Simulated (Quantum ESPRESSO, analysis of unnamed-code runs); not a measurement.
Records of electronic-structure calculations.

### V_Si-V_C (Si site 1) basal in SiC (P6_3mc): configuration coordinates (+1/0) (Quantum ESPRESSO)

The cell holds 94 atoms: 47 Si and 47 C. Its edges and angles: a = 10.593 Å, b = 10.593 Å, c = 10.011 Å, α = 90.0°, β = 90.0°, γ = 120.0°. It derives from SiC. Nearest the centre at fractional (0.583, 0.583, 0.469): Si74 at 2.36 Å, Si73 at 2.36 Å, Si76 at 2.39 Å, C87 at 2.50 Å, C67 at 2.51 Å, C45 at 2.51 Å, C84 at 2.91 Å, C89 at 3.16 Å.

| Item | Value |
| --- | --- |
| method | Quantum ESPRESSO plane-wave DFT, LDA, GBRV 1.5 LDA potentials; relaxation of all atoms of a defect supercell at fixed charge in a uniform background (and 2 further levels or steps) |
| program | Quantum ESPRESSO 7.5 and analysis of the unnamed code runs 0.2.0 |
| settings of one run | cutoff 612.256 eV, 197 bands, potential files Si: si_lda_v1.uspp.F.UPF, C: c_lda_v1.2.uspp.F.UPF, valence Si: 4.0, C: 4.0 e, potential kinds Si: us, C: us, LDA form PZ81 |
| cost | 12 runs, 72 min in all on 4 MPI ranks of Arm Neoverse V2, shared host (the runs of this entry) |
| notes | These are differences at fixed charge from uncorrected cell energies; ions beyond the cell can’t answer, so in an ionic host they are too small. No level is placed here, since that needs the host’s edges and a correction. Limits: one start from small random displacements, which can miss a deeper distorted minimum; one cell of 94 atoms at the zone centre, images 10.0 Å apart; that one point can miss the host’s band edges, so a level near an edge may be bound by the sampling alone; LDA makes the gap too small and tends to spread out bound carriers. |
| ΔQ | 0.48 amu½ Å |
| relaxation energy of charge plus 1 | 0.08 eV |
| relaxation energy of charge 0 | 0.09 eV |
| Huang–Rhys factor of charge 0 | 1.6 |

The change of charge moves the atoms by ΔQ = 0.48 amu½ Å, and the cell's lattice takes up 0.08 eV (charge +1) and 0.09 eV (charge 0). From the minimum of charge 0 to that of charge +1 the largest moves are about 0.04 Å, by 1 Si and 1 C atoms, 2.5 to 3.9 Å from the defect's centre.

[Hosts, paths, dates, database ids (printed as entryN), source tags and the programs' standing remarks are cut or masked in the printed files.]
